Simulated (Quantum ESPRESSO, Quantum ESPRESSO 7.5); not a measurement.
## CsSnI3 (cubic perovskite type): gap and tunnelling decay against the lattice constant

How does squeezing or stretching CsSnI3 (cubic perovskite type) change its quality as a tunnel barrier?

Calculated with Quantum ESPRESSO 7.5; plane-wave DFT, PBE, GBRV ultrasoft pseudopotentials.

The structure was built from a prototype and need not be the compound's stable phase.

## (1) Set-up

Symmetry: Pm-3m, No. 221, cubic system. The conventional cell has a = 5.991 Å, b = 5.991 Å, c = 5.991 Å, α = 90.00°, β = 90.00°, γ = 90.00°. Nearest to Cs lie 12 I at 4.24 Å. Nearest to I lie 2 Sn at 3.00 Å and 4 Cs at 4.24 Å. Sn has 6 I at 3.00 Å nearest. Farther neighbours and most contacts between anions are not listed.

## (2) SCF with pw.x, a = 5.991 Å

pwcond needs a cell whose third axis lies along the current and stands perpendicular to the other two.

File a0.scf.in:

```
&control
  prefix = 'a0.scf'
  outdir = './out'
  pseudo_dir = './pseudo'
  calculation = 'scf'
  tprnfor = .true.
/
&system
  ibrav = 0
  nat = 5
  ntyp = 3
  ecutwfc = 40
  ecutrho = 200
  occupations = 'fixed'
  nbnd = 26
/
&electrons
  conv_thr = 1e-09
  mixing_beta = 0.6
  electron_maxstep = 120
/
ATOMIC_SPECIES
  Cs  132.9055  cs_pbe_v1.uspp.F.UPF
  I   126.9045  i_pbe_v1.uspp.F.UPF
  Sn  118.7100  sn_pbe_v1.4.uspp.F.UPF
CELL_PARAMETERS angstrom
  5.99100000000000 0.00000000000000 0.00000000000000
  0.00000000000000 5.99100000000000 0.00000000000000
  0.00000000000000 0.00000000000000 5.99100000000000
ATOMIC_POSITIONS crystal
  Cs  0.000000000000 0.000000000000 0.000000000000
  I   0.500000000000 0.500000000000 0.000000000000
  Sn  0.500000000000 0.500000000000 0.500000000000
  I   0.500000000000 0.000000000000 0.500000000000
  I   0.000000000000 0.500000000000 0.500000000000
K_POINTS automatic
  4 4 4 0 0 0
```

On the command line:

```console
$ OMP_NUM_THREADS=1 mpirun -n 4 pw.x -nk 4 -in a0.scf.in > a0.scf.out
```

Log:

```text
Program PWSCF v.7.5 starts
[citation notice left out]

     Parallel version (MPI & OpenMP), running on       4 processor cores
     Number of MPI processes:                 4
     Threads/MPI process:                     1

     MPI processes distributed on     1 nodes
[...]
Current dimensions of program PWSCF are:
     Max number of different atomic species (ntypx) = 10
     Max number of k-points (npk) =  40000
     Max angular momentum in pseudopotentials (lmaxx) =  4
     Message from routine setup:
     using ibrav=0 with symmetry is DISCOURAGED, use correct ibrav instead

     K-points division:     npool     =       4
     Subspace diagonalization in iterative solution of the eigenvalue problem:
     a serial algorithm will be used

     G-vector sticks info
     --------------------
     sticks:   dense  smooth     PW     G-vecs:    dense   smooth      PW
     Sum        2029    1617    481                69239    49509    7809

     Using Slab Decomposition

     bravais-lattice index     =            0
     lattice parameter (alat)  =      11.3213  a.u.
     unit-cell volume          =    1451.0907 (a.u.)^3
     number of atoms/cell      =            5
     number of atomic types    =            3
     number of electrons       =        44.00
     number of Kohn-Sham states=           26
     kinetic-energy cutoff     =      40.0000  Ry
     charge density cutoff     =     200.0000  Ry
     scf convergence threshold =      1.0E-09
     mixing beta               =       0.6000
     number of iterations used =            8  plain     mixing
     Exchange-correlation=  SLA  PW   PBX  PBC
                           (   1   4   3   4   0   0   0)

     celldm(1)=  11.321349  celldm(2)=   0.000000  celldm(3)=   0.000000
     celldm(4)=   0.000000  celldm(5)=   0.000000  celldm(6)=   0.000000

     crystal axes: (cart. coord. in units of alat)
               a(1) = (   1.000000   0.000000   0.000000 )
               a(2) = (   0.000000   1.000000   0.000000 )
               a(3) = (   0.000000   0.000000   1.000000 )

     reciprocal axes: (cart. coord. in units 2 pi/alat)
               b(1) = (  1.000000  0.000000  0.000000 )
               b(2) = (  0.000000  1.000000  0.000000 )
               b(3) = (  0.000000  0.000000  1.000000 )

     PseudoPot. # 1 for Cs read from file:
     ./pseudo/cs_pbe_v1.uspp.F.UPF
     Pseudo is Ultrasoft + core correction, Zval =  9.0
     Generated by new atomic code, or converted to UPF format
     Using radial grid of  905 points,  6 beta functions with:
                l(1) =   0
                l(2) =   0
                l(3) =   1
                l(4) =   1
                l(5) =   2
                l(6) =   2
     Q(r) pseudized with  6 coefficients,  rinner =    1.500   1.500   1.500
                                                       1.500   1.500

     PseudoPot. # 2 for I  read from file:
     ./pseudo/i_pbe_v1.uspp.F.UPF
     Pseudo is Ultrasoft + core correction, Zval =  7.0
     Generated by new atomic code, or converted to UPF format
     Using radial grid of  893 points,  6 beta functions with:
                l(1) =   0
                l(2) =   0
                l(3) =   1
                l(4) =   1
                l(5) =   2
                l(6) =   2
     Q(r) pseudized with  8 coefficients,  rinner =    1.500   1.500   1.500
                                                       1.500   1.500

     PseudoPot. # 3 for Sn read from file:
     ./pseudo/sn_pbe_v1.4.uspp.F.UPF
     Pseudo is Ultrasoft + core correction, Zval = 14.0
     Generated by new atomic code, or converted to UPF format
     Using radial grid of  891 points,  6 beta functions with:
                l(1) =   0
                l(2) =   0
                l(3) =   1
                l(4) =   1
                l(5) =   2
                l(6) =   2
     Q(r) pseudized with  8 coefficients,  rinner =    1.350   1.350   1.350
                                                       1.350   1.350

     atomic species   valence    mass     pseudopotential
     Cs                9.00   132.90550     Cs( 1.00)
     I                 7.00   126.90450     I ( 1.00)
     Sn               14.00   118.71000     Sn( 1.00)

     48 Sym. Ops., with inversion, found

   Cartesian axes

     site n.     atom                  positions (alat units)
         1        Cs     tau(   1) = (   0.0000000   0.0000000   0.0000000  )
         2        I      tau(   2) = (   0.5000000   0.5000000   0.0000000  )
         3        Sn     tau(   3) = (   0.5000000   0.5000000   0.5000000  )
         4        I      tau(   4) = (   0.5000000   0.0000000   0.5000000  )
         5        I      tau(   5) = (   0.0000000   0.5000000   0.5000000  )

     number of k points=    10
                       cart. coord. in units 2pi/alat
        k(    1) = (   0.0000000   0.0000000   0.0000000), wk =   0.0312500
        k(    2) = (   0.0000000   0.0000000   0.2500000), wk =   0.1875000
        k(    3) = (   0.0000000   0.0000000  -0.5000000), wk =   0.0937500
        k(    4) = (   0.0000000   0.2500000   0.2500000), wk =   0.3750000
        k(    5) = (   0.0000000   0.2500000  -0.5000000), wk =   0.3750000
        k(    6) = (   0.0000000  -0.5000000  -0.5000000), wk =   0.0937500
        k(    7) = (   0.2500000   0.2500000   0.2500000), wk =   0.2500000
        k(    8) = (   0.2500000   0.2500000  -0.5000000), wk =   0.3750000
        k(    9) = (   0.2500000  -0.5000000  -0.5000000), wk =   0.1875000
        k(   10) = (  -0.5000000  -0.5000000  -0.5000000), wk =   0.0312500

     Dense  grid:    69239 G-vectors     FFT dimensions: (  54,  54,  54)

     Smooth grid:    49509 G-vectors     FFT dimensions: (  45,  45,  45)

     Estimated max dynamical RAM per process >     116.95 MB

     Estimated total dynamical RAM >     417.09 MB

     Check: negative core charge=   -0.000002

     Initial potential from superposition of free atoms

     starting charge      42.9602, renormalised to      44.0000
     Starting wfcs are   34 randomized atomic wfcs

     total cpu time spent up to now is        1.7 secs

     per-process dynamical memory:    57.1 Mb

     Self-consistent Calculation

     iteration #  1     ecut=    40.00 Ry     beta= 0.60
     Davidson diagonalization with overlap
     ethr =  1.00E-02,  avg # of iterations =  3.0

     Threshold (ethr) on eigenvalues was too large:
     Diagonalizing with lowered threshold

     Davidson diagonalization with overlap
     ethr =  3.81E-04,  avg # of iterations =  3.0

     total cpu time spent up to now is        3.6 secs

     total energy              =    -419.52836944 Ry
     estimated scf accuracy    <       0.17474232 Ry

     iteration #  2     ecut=    40.00 Ry     beta= 0.60
[...]
total energy              =    -419.57900964 Ry
     estimated scf accuracy    <       0.01511007 Ry

     iteration #  3     ecut=    40.00 Ry     beta= 0.60
[...]
total energy              =    -419.58136884 Ry
     estimated scf accuracy    <       0.00087783 Ry

     iteration #  4     ecut=    40.00 Ry     beta= 0.60
[...]
total energy              =    -419.58152668 Ry
     estimated scf accuracy    <       0.00008684 Ry

     iteration #  5     ecut=    40.00 Ry     beta= 0.60
[...]
total energy              =    -419.58155535 Ry
     estimated scf accuracy    <       0.00000158 Ry

     iteration #  6     ecut=    40.00 Ry     beta= 0.60
[...]
total energy              =    -419.58155844 Ry
     estimated scf accuracy    <       0.00000023 Ry

     iteration #  7     ecut=    40.00 Ry     beta= 0.60
[...]
total energy              =    -419.58155853 Ry
     estimated scf accuracy    <          8.0E-09 Ry

     iteration #  8     ecut=    40.00 Ry     beta= 0.60
[...]
End of self-consistent calculation

          k = 0.0000 0.0000 0.0000 (  6187 PWs)   bands (ev):

   -16.9917 -16.7368 -16.7368 -16.7007 -16.7007 -16.7007  -8.4493  -7.4752
    -7.4752  -3.8108  -3.8108  -3.8108  -0.7611   0.0758   0.0758   0.0758
     2.7412   2.7412   2.7412   2.9740   2.9740   2.9740   7.4930   8.1746
     8.1746   8.4931

          k = 0.0000 0.0000 0.2500 (  6179 PWs)   bands (ev):

   -16.9913 -16.7368 -16.7355 -16.7009 -16.7009 -16.7007  -8.3521  -7.6089
    -7.4728  -3.8041  -3.8041  -3.7914  -1.5715   0.1349   0.1349   1.3474
     2.6112   2.6112   2.6287   2.8688   2.8688   3.0155   8.1562   8.4625
     8.7204   8.7515

          k = 0.0000 0.0000-0.5000 (  6174 PWs)   bands (ev):

   -16.9909 -16.7368 -16.7341 -16.7011 -16.7011 -16.7007  -8.1988  -7.7982
    -7.4704  -3.7973  -3.7973  -3.7762  -1.9384   0.2000   0.2000   1.8919
     2.4559   2.4559   2.5251   2.7959   2.7959   3.8933   6.4985   9.2149
     9.2324   9.3547

          k = 0.0000 0.2500 0.2500 (  6202 PWs)   bands (ev):

   -16.9909 -16.7362 -16.7348 -16.7011 -16.7009 -16.7009  -8.2553  -7.6457
    -7.5498  -3.8045  -3.7982  -3.7877  -2.1494   0.2081   0.9687   1.5200
     2.2152   2.5346   2.6950   2.7668   3.1084   3.1352   8.2834   8.4806
     8.6262   8.9071

          k = 0.0000 0.2500-0.5000 (  6212 PWs)   bands (ev):

   -16.9905 -16.7360 -16.7336 -16.7012 -16.7011 -16.7009  -8.0955  -7.7994
    -7.5737  -3.8002  -3.7922  -3.7911  -2.4923   0.2905   1.2773   1.6193
     2.2858   2.4044   2.5775   2.7500   3.1127   4.0969   6.3679   8.2934
     9.4855   9.5924

          k = 0.0000-0.5000-0.5000 (  6216 PWs)   bands (ev):

   -16.9901 -16.7355 -16.7327 -16.7014 -16.7011 -16.7011  -7.8697  -7.8006
    -7.8006  -3.8029  -3.8029  -3.7871  -2.8505   0.3956   1.4105   2.3228
     2.3228   2.3544   2.3544   2.6291   3.4553   4.8776   6.1675   6.1675
     9.7152   9.7170

[...]
highest occupied, lowest unoccupied level (ev):     5.6560    5.6560

!    total energy              =    -419.58155854 Ry
     estimated scf accuracy    <          5.4E-10 Ry

     The total energy is the sum of the following terms:
     one-electron contribution =    -114.83277476 Ry
     hartree contribution      =      77.55314615 Ry
     xc contribution           =    -218.63197986 Ry
     ewald contribution        =    -163.66995007 Ry

     convergence has been achieved in   8 iterations

     Forces acting on atoms (cartesian axes, Ry/au):

     atom    1 type  1   force =     0.00000000    0.00000000    0.00000000
     atom    2 type  2   force =     0.00000000    0.00000000    0.00000000
     atom    3 type  3   force =     0.00000000    0.00000000    0.00000000
     atom    4 type  2   force =     0.00000000    0.00000000    0.00000000
     atom    5 type  2   force =     0.00000000    0.00000000    0.00000000

     Total force =     0.000000     Total SCF correction =     0.000000

[...]
=------------------------------------------------------------------------------=
   JOB DONE.
=------------------------------------------------------------------------------=
```

It took 14 s on 4 MPI ranks of Intel Xeon 6975P-C (Granite Rapids), shared host; peak memory 0.55 GiB; 56 s of CPU time.

The run finished, but its numbers are not taken as the system's. The fault: fixed occupations without a gap.

(Part 1 of 4 ends here.)

[Logs are printed without paths, hosts, clocks, repeated set-up lines and the standing remarks that a program may print on its own settings, such as how far it seeks lower states.]

[Hosts, paths, dates, database ids (printed as entryN), source tags and the programs' standing remarks are cut or masked in the printed files.]

[Maps of the electrostatic potential energy from the unnamed code leave out the sawtooth potential of an applied field or a dipole correction, so their vacuum need not be flat; planar profiles and work functions include it.]
